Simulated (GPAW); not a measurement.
# 2H-TiCl2 monolayer: work function by functional and basis

How far do functional and basis move the work function of 2H-TiCl2 monolayer? Where a layer proves gapped, the work function hangs on where the smearing puts the Fermi level, and the band edges take its place.

Method: GPAW, PAW setups; layer in a repeated cell with vacuum, relaxation of atoms and in-plane cell, in the first sound run; inputs show where later runs differ, in GPAW 26.7.0.

This is a report of a sequence of runs, with most program output left out.

### Step 1. The structure

The cell holds 3 atoms: 2 Cl and 1 Ti. Its edges and angles: a = 3.377 Å, b = 3.377 Å, c = 21.319 Å, α = 90.0°, β = 90.0°, γ = 120.0°. Vacuum lies along c.

### Step 2. Relaxing the atoms

Forces are removed first; all later runs use this geometry.

run.py

```python
import json
import numpy as np
from ase import Atoms
from ase.filters import FrechetCellFilter
from ase.optimize import BFGS
from gpaw import GPAW, PW

slab = Atoms(
    ['Cl', 'Ti', 'Cl'],
    positions=[
        [-0.00000, 1.94946, 9.00000],
        [0.00000, 0.00000, 10.65928],
        [-0.00000, 1.94946, 12.31856]],
    cell=[[3.37656, 0.0, 0.0], [-1.68828, 2.92419, 0.0], [0.0, 0.0, 21.3186]],
    pbc=[True, True, True])

slab.calc = GPAW(mode=PW(600), xc='PBE', kpts={'size': (9, 9, 1), 'gamma': True},
                 occupations={'name': 'fermi-dirac', 'width': 0.05}, nbands='160%',
                 convergence={'density': 1e-05}, maxiter=200,
                 symmetry={'tolerance': 1e-3}, txt='slab.txt')
result = {}
# The in-plane cell is free; stress needs a cell that repeats along all three vectors
path = []
opt = BFGS(FrechetCellFilter(slab, mask=[1, 1, 0, 0, 0, 1]), maxstep=0.2)
opt.attach(lambda: path.append((slab.get_potential_energy(), slab.positions.tolist(), slab.get_forces().tolist())))
result['relaxed'] = bool(opt.run(fmax=0.02, steps=45))
result['path'] = path
result['cell'] = slab.cell.tolist()
print('in-plane lattice', slab.cell.cellpar().round(4)[[0, 1, 5]])
energy = slab.get_potential_energy()
fermi = slab.calc.get_fermi_level()
v = slab.calc.get_electrostatic_potential().mean((0, 1)) - fermi
n = slab.calc.get_pseudo_density().mean((0, 1))
L = slab.cell[2, 2]
z = np.arange(len(v)) * L / len(v)
low, high = slab.positions[:, 2].min(), slab.positions[:, 2].max()
below, above = np.interp([low - 6.8, high + 6.8], z, v)
slopes = [np.interp(x, z, np.gradient(v, z)) for x in (low - 6.8, high + 6.8)]
eps = np.array([[slab.calc.get_eigenvalues(k, s) for k in range(len(slab.calc.get_ibz_k_points()))]
                for s in range(slab.calc.get_number_of_spins())]) - fermi
top, bottom = eps[eps < 0].max(), eps[eps > 0].min()
dipole = slab.get_dipole_moment()[2]
print(f'energy {energy:.4f} eV, Fermi level {fermi:.4f} eV, dipole {dipole:.5f} e A')
print(f'potential 6.8 A off the faces, from the Fermi level: lower {below:.4f} eV, upper {above:.4f} eV')
print(f'slope of the potential there: lower {slopes[0]:.5f}, upper {slopes[1]:.5f} eV/A')
print(f'nearest levels on the mesh: {top:.4f} and {bottom:.4f} eV')
print('magnetic moment', round(slab.get_magnetic_moment(), 3))
result.update(energy=energy, fermi=fermi, dipole=dipole, below=below, above=above, slopes=slopes, edges=[top, bottom],
              z=z.tolist(), v=v.tolist(), n=n.tolist(), positions=slab.positions.tolist(),
              forces=slab.get_forces(apply_constraint=False).tolist(), moments=slab.get_magnetic_moments().tolist())
json.dump(result, open('result.json', 'w'))
```

Command:

```sh
$ OMP_NUM_THREADS=1 OPENBLAS_NUM_THREADS=1 python run.py
```

Wall time 1.8 min (1 thread of AMD EPYC 9R14 (Zen 4), shared host); peak memory 0.35 GiB.

This run has no spin polarisation, although Ti can carry a moment.

This step gave:

```yaml
dipole_along_the_normal: -4.07e-4 e·Å
levels_nearest_the_fermi_level_on_the_mesh: -0.4194, 0.5025 eV from the Fermi level
```

Table of electrostatic potential energy of an electron (without an applied field's), less the Fermi level, planar mean by z:

z (Å), electrostatic potential energy of an electron (without an applied field's), less the Fermi level, planar mean (eV) and a bar from the least value:
```
      0.0        3.8 ##############################
      0.5        3.8 ##############################
      1.0        3.8 ##############################
      1.5        3.8 ##############################
      2.0        3.8 ##############################
      2.5        3.8 ##############################
      3.0        3.8 ##############################
      3.5        3.8 ##############################
      4.0        3.8 ##############################
      4.5        3.8 ##############################
      5.0        3.8 ##############################
      5.5        3.8 ##############################
      6.0        3.8 ##############################
      6.5        3.8 ##############################
      7.0        3.8 ##############################
      7.5        3.6 ##############################
      8.0        2.6 ############################
      8.5       -3.0 #####################
      9.0      -18.3 
      9.5       -9.0 #############
     10.0       -6.2 ################
     10.5      -15.3 ####
     11.0      -11.9 #########
     11.5       -5.1 ##################
     12.0      -14.3 #####
     12.5      -12.9 #######
     13.0        0.1 #########################
     13.5        3.2 #############################
     14.0        3.7 ##############################
     14.5        3.8 ##############################
     15.0        3.8 ##############################
     15.5        3.8 ##############################
     16.0        3.8 ##############################
     16.5        3.8 ##############################
     17.0        3.8 ##############################
     17.5        3.8 ##############################
     18.0        3.8 ##############################
     18.5        3.8 ##############################
     19.0        3.8 ##############################
     19.5        3.8 ##############################
     20.0        3.8 ##############################
     20.5        3.8 ##############################
     21.0        3.8 ##############################
```

The pseudo valence density, planar mean oscillates, so the rows of the table below give means over windows of 0.5 Å about each position, cut where the curve ends. Its maxima inside the range that stand out by 2 % of the span (Å: e/Å³): 9.38: 0.550, 10.57: 1.31, 11.94: 0.550. Its minima: 9.89: 0.382, 11.43: 0.382.

Table of pseudo valence density, planar mean by z; means over each step:

z (Å), pseudo valence density, planar mean (e/Å³) and a bar:
```
      6.0       0.00 
      6.5       0.00 
      7.0       0.00 
      7.5       0.02 
      8.0       0.10 ###
      8.5       0.34 #########
      9.0       0.50 #############
      9.5       0.50 #############
     10.0       0.47 #############
     10.5       1.11 ##############################
     11.0       0.85 #######################
     11.5       0.43 ############
     12.0       0.52 ##############
     12.5       0.47 #############
     13.0       0.24 ######
     13.5       0.05 #
     14.0       0.01 
     14.5       0.00 
     15.0       0.00 
     15.5       0.00
```

The relaxation lowered the energy of the cell by 0.135 eV (energies extrapolated to zero smearing; the optimiser's log prints free energies). The largest force left on a free atom is 0.016 eV/Å.

### Step 3. Plane waves, PBE

The work function is the vacuum plateau of the electrostatic potential less the Fermi level; a dipole layer lets the two faces have plateaus of their own.

This step: GPAW, PAW setups; slab in vacuum (GPAW 26.7.0).

The cell differs from the one that the last finished run ended in (c 21.319 → 21.172 Å).

Changes to run.py since step 2:

```diff
@@ -3,4 +3,2 @@
 from ase import Atoms
-from ase.filters import FrechetCellFilter
-from ase.optimize import BFGS
 from gpaw import GPAW, PW
@@ -10,21 +8,14 @@
     positions=[
-        [-0.00000, 1.94946, 9.00000],
-        [0.00000, 0.00000, 10.65928],
-        [-0.00000, 1.94946, 12.31856]],
-    cell=[[3.37656, 0.0, 0.0], [-1.68828, 2.92419, 0.0], [0.0, 0.0, 21.3186]],
-    pbc=[True, True, True])
+        [0.00000, 1.88930, 9.00000],
+        [0.00000, -0.00000, 10.58613],
+        [-0.00000, 1.88930, 12.17226]],
+    cell=[[3.27236, 0.0, 0.0], [-1.63618, 2.83395, 0.0], [0.0, 0.0, 21.1723]],
+    pbc=[True, True, False])
 
-slab.calc = GPAW(mode=PW(600), xc='PBE', kpts={'size': (9, 9, 1), 'gamma': True},
+slab.calc = GPAW(mode=PW(400), xc='PBE', kpts={'size': (9, 9, 1), 'gamma': True},
                  occupations={'name': 'fermi-dirac', 'width': 0.05}, nbands='160%',
                  convergence={'density': 1e-05}, maxiter=200,
+                 poissonsolver={'dipolelayer': 'xy'},
                  symmetry={'tolerance': 1e-3}, txt='slab.txt')
 result = {}
-# The in-plane cell is free; stress needs a cell that repeats along all three vectors
-path = []
-opt = BFGS(FrechetCellFilter(slab, mask=[1, 1, 0, 0, 0, 1]), maxstep=0.2)
-opt.attach(lambda: path.append((slab.get_potential_energy(), slab.positions.tolist(), slab.get_forces().tolist())))
-result['relaxed'] = bool(opt.run(fmax=0.02, steps=45))
-result['path'] = path
-result['cell'] = slab.cell.tolist()
-print('in-plane lattice', slab.cell.cellpar().round(4)[[0, 1, 5]])
 energy = slab.get_potential_energy()
```

Wall time 9.8 s (1 thread); peak memory 0.18 GiB.

Numbers from this step:

```yaml
levels_nearest_the_fermi_level_on_the_mesh: -0.4191, 0.5021 eV from the Fermi level
upper_work_function: 3.836 eV
lower_work_function: 3.828 eV
upper_ionisation_energy: 4.255 eV
```

Table of electrostatic potential energy of an electron (without an applied field's), less the Fermi level, planar mean by z:

```csv
z (Å),"electrostatic potential energy of an electron (without an applied field's), less the Fermi level, planar mean (eV)"
0.0,3.83
0.5,3.83
1.0,3.83
1.5,3.83
2.0,3.83
2.5,3.83
3.0,3.83
3.5,3.83
4.0,3.83
4.5,3.83
5.0,3.83
5.5,3.83
6.0,3.82
6.5,3.82
7.0,3.77
7.5,3.53
8.0,2.22
8.5,-4.80
9.0,-18.9
9.5,-7.36
10.0,-7.19
10.5,-16.0
11.0,-10.3
11.5,-5.41
12.0,-16.5
12.5,-10.3
13.0,0.900
13.5,3.31
14.0,3.74
14.5,3.82
15.0,3.83
15.5,3.83
16.0,3.84
16.5,3.84
17.0,3.84
17.5,3.84
18.0,3.84
18.5,3.84
19.0,3.84
19.5,3.84
20.0,3.84
20.5,3.84
21.0,3.83
```

The pseudo valence density, planar mean oscillates, so the rows of the table below give means over windows of 1 Å about each position, cut where the curve ends. Its maxima inside the range that stand out by 2 % of the span (Å: e/Å³): 9.3: 0.550, 10.6: 1.35, 11.9: 0.550. Its minima: 9.7: 0.394, 11.5: 0.394.

Table of pseudo valence density, planar mean by z; means over each step:

z (Å), pseudo valence density, planar mean (e/Å³) and a bar:
```
        5       0.00 
        6       0.00 
        7       0.01 
        8       0.15 ######
        9       0.49 ###################
       10       0.65 #########################
       11       0.78 ##############################
       12       0.50 ###################
       13       0.22 ########
       14       0.01 
       15       0.00 
       16       0.00
```

The layer is gapped, so the Fermi level lies somewhere inside the gap, set by smearing and numerics, and these work functions are no property of the material; the band edges below the vacuum level are. The potential is flat to 2.8e-5 eV/Å where it is read, so the vacuum is wide enough.

### Step 4. Self-consistent run: xc = "vdW-DF2"

The same geometry under vdW-DF2, to see how far the functional moves the levels against the vacuum (the van der Waals functionals take revPBE setups).

Changes to run.py since step 3:

```diff
@@ -14,3 +14,3 @@
 
-slab.calc = GPAW(mode=PW(400), xc='PBE', kpts={'size': (9, 9, 1), 'gamma': True},
+slab.calc = GPAW(mode=PW(400), xc='vdW-DF2', kpts={'size': (9, 9, 1), 'gamma': True},
                  occupations={'name': 'fermi-dirac', 'width': 0.05}, nbands='160%',
```

The job ended after 17 s (1 thread; peak memory 0.32 GiB).

Numbers from this step:

| Quantity | Value |
| --- | --- |
| levels nearest the Fermi level on the mesh | -0.3543, 0.3290 eV from the Fermi level |
| upper work function | 4.418 eV |
| lower work function | 4.410 eV |
| upper ionisation energy | 4.773 eV |

Table of electrostatic potential energy of an electron (without an applied field's), less the Fermi level, planar mean by z:

```csv
z (Å),"electrostatic potential energy of an electron (without an applied field's), less the Fermi level, planar mean (eV)"
0,4.41
1,4.41
2,4.41
3,4.41
4,4.41
5,4.41
6,4.40
7,4.34
8,2.67
9,-18.6
10,-7.14
11,-10.3
12,-16.2
13,1.32
14,4.29
15,4.41
16,4.42
17,4.42
18,4.42
19,4.42
20,4.42
21,4.42
```

The pseudo valence density, planar mean oscillates, so the rows of the table below give means over windows of 1 Å about each position, cut where the curve ends. Its maxima inside the range that stand out by 2 % of the span (Å: e/Å³): 9.3: 0.553, 10.6: 1.35, 11.9: 0.553. Its minima: 9.7: 0.391, 11.5: 0.391.

The pseudo valence density, planar mean by z; means over each step:

z (Å), pseudo valence density, planar mean (e/Å³) and a bar:
```
        5       0.00 
        6       0.00 
        7       0.01 
        8       0.15 ######
        9       0.49 ###################
       10       0.65 #########################
       11       0.78 ##############################
       12       0.50 ###################
       13       0.22 ########
       14       0.01 
       15       0.00 
       16       0.00
```

Force by atom:

```
atom  x (eV/Å)  y (eV/Å)  z (eV/Å)   size
 Cl1     0.000     0.000    -0.686  0.686
 Ti2     0.000     0.000     0.000  0.000
 Cl3     0.000     0.000     0.686  0.686
```

The highest filled level lies 0.354 eV under the Fermi level, so the ionisation energy from the upper face is 4.418 + 0.354 = 4.773 eV, against 4.255 eV in the base run.

### Step 5. Self-consistent run: xc = "revPBE"

The same geometry under revPBE, to see how far the functional moves the levels against the vacuum.

Changes to run.py since step 4:

```diff
@@ -14,3 +14,3 @@
 
-slab.calc = GPAW(mode=PW(400), xc='vdW-DF2', kpts={'size': (9, 9, 1), 'gamma': True},
+slab.calc = GPAW(mode=PW(400), xc='revPBE', kpts={'size': (9, 9, 1), 'gamma': True},
                  occupations={'name': 'fermi-dirac', 'width': 0.05}, nbands='160%',
```

Run time: 9.8 s. Hardware: 1 thread; peak memory 0.18 GiB.

Numbers from this step:

```yaml
levels_nearest_the_fermi_level_on_the_mesh: -0.4207, 0.5050 eV from the Fermi level
upper_work_function: 3.732 eV
lower_work_function: 3.724 eV
upper_ionisation_energy: 4.153 eV
```

Table of electrostatic potential energy of an electron (without an applied field's), less the Fermi level, planar mean by z:

z (Å), electrostatic potential energy of an electron (without an applied field's), less the Fermi level, planar mean (eV) and a bar from the least value:
```
      0.0        3.7 ##############################
      0.5        3.7 ##############################
      1.0        3.7 ##############################
      1.5        3.7 ##############################
      2.0        3.7 ##############################
      2.5        3.7 ##############################
      3.0        3.7 ##############################
      3.5        3.7 ##############################
      4.0        3.7 ##############################
      4.5        3.7 ##############################
      5.0        3.7 ##############################
      5.5        3.7 ##############################
      6.0        3.7 ##############################
      6.5        3.7 ##############################
      7.0        3.7 ##############################
      7.5        3.4 ##############################
      8.0        2.1 ############################
      8.5       -4.9 ###################
      9.0      -19.0 
      9.5       -7.4 ###############
     10.0       -7.3 ###############
     10.5      -16.1 ####
     11.0      -10.4 ###########
     11.5       -5.5 ##################
     12.0      -16.6 ###
     12.5      -10.3 ###########
     13.0        0.8 ##########################
     13.5        3.2 #############################
     14.0        3.6 ##############################
     14.5        3.7 ##############################
     15.0        3.7 ##############################
     15.5        3.7 ##############################
     16.0        3.7 ##############################
     16.5        3.7 ##############################
     17.0        3.7 ##############################
     17.5        3.7 ##############################
     18.0        3.7 ##############################
     18.5        3.7 ##############################
     19.0        3.7 ##############################
     19.5        3.7 ##############################
     20.0        3.7 ##############################
     20.5        3.7 ##############################
     21.0        3.7 ##############################
```

The highest filled level lies 0.421 eV under the Fermi level, so the ionisation energy from the upper face is 3.732 + 0.421 = 4.153 eV, against 4.255 eV in the base run.

### Step 6. OptPBE vdW: xc = "optPBE-vdW"

The same geometry under optPBE-vdW, to see how far the functional moves the levels against the vacuum (the van der Waals functionals take revPBE setups).

Changes to run.py since step 5:

```diff
@@ -14,3 +14,3 @@
 
-slab.calc = GPAW(mode=PW(400), xc='revPBE', kpts={'size': (9, 9, 1), 'gamma': True},
+slab.calc = GPAW(mode=PW(400), xc='optPBE-vdW', kpts={'size': (9, 9, 1), 'gamma': True},
                  occupations={'name': 'fermi-dirac', 'width': 0.05}, nbands='160%',
```

Wall time 17 s (1 thread); peak memory 0.32 GiB.

This step gave:

```
levels nearest the Fermi level on the mesh : -0.4113, 0.4936 eV from the Fermi level
upper work function                        : 4.126 eV
lower work function                        : 4.117 eV
upper ionisation energy                    : 4.537 eV
```

The highest filled level lies 0.411 eV under the Fermi level, so the ionisation energy from the upper face is 4.126 + 0.411 = 4.537 eV, against 4.255 eV in the base run.

[end of part 1 of 2]

[Logs are printed without paths, hosts, clocks, repeated set-up lines and the standing remarks that a program may print on its own settings, such as how far it seeks lower states.]

[Hosts, paths, dates, database ids (printed as entryN), source tags and the programs' standing remarks are cut or masked in the printed files.]
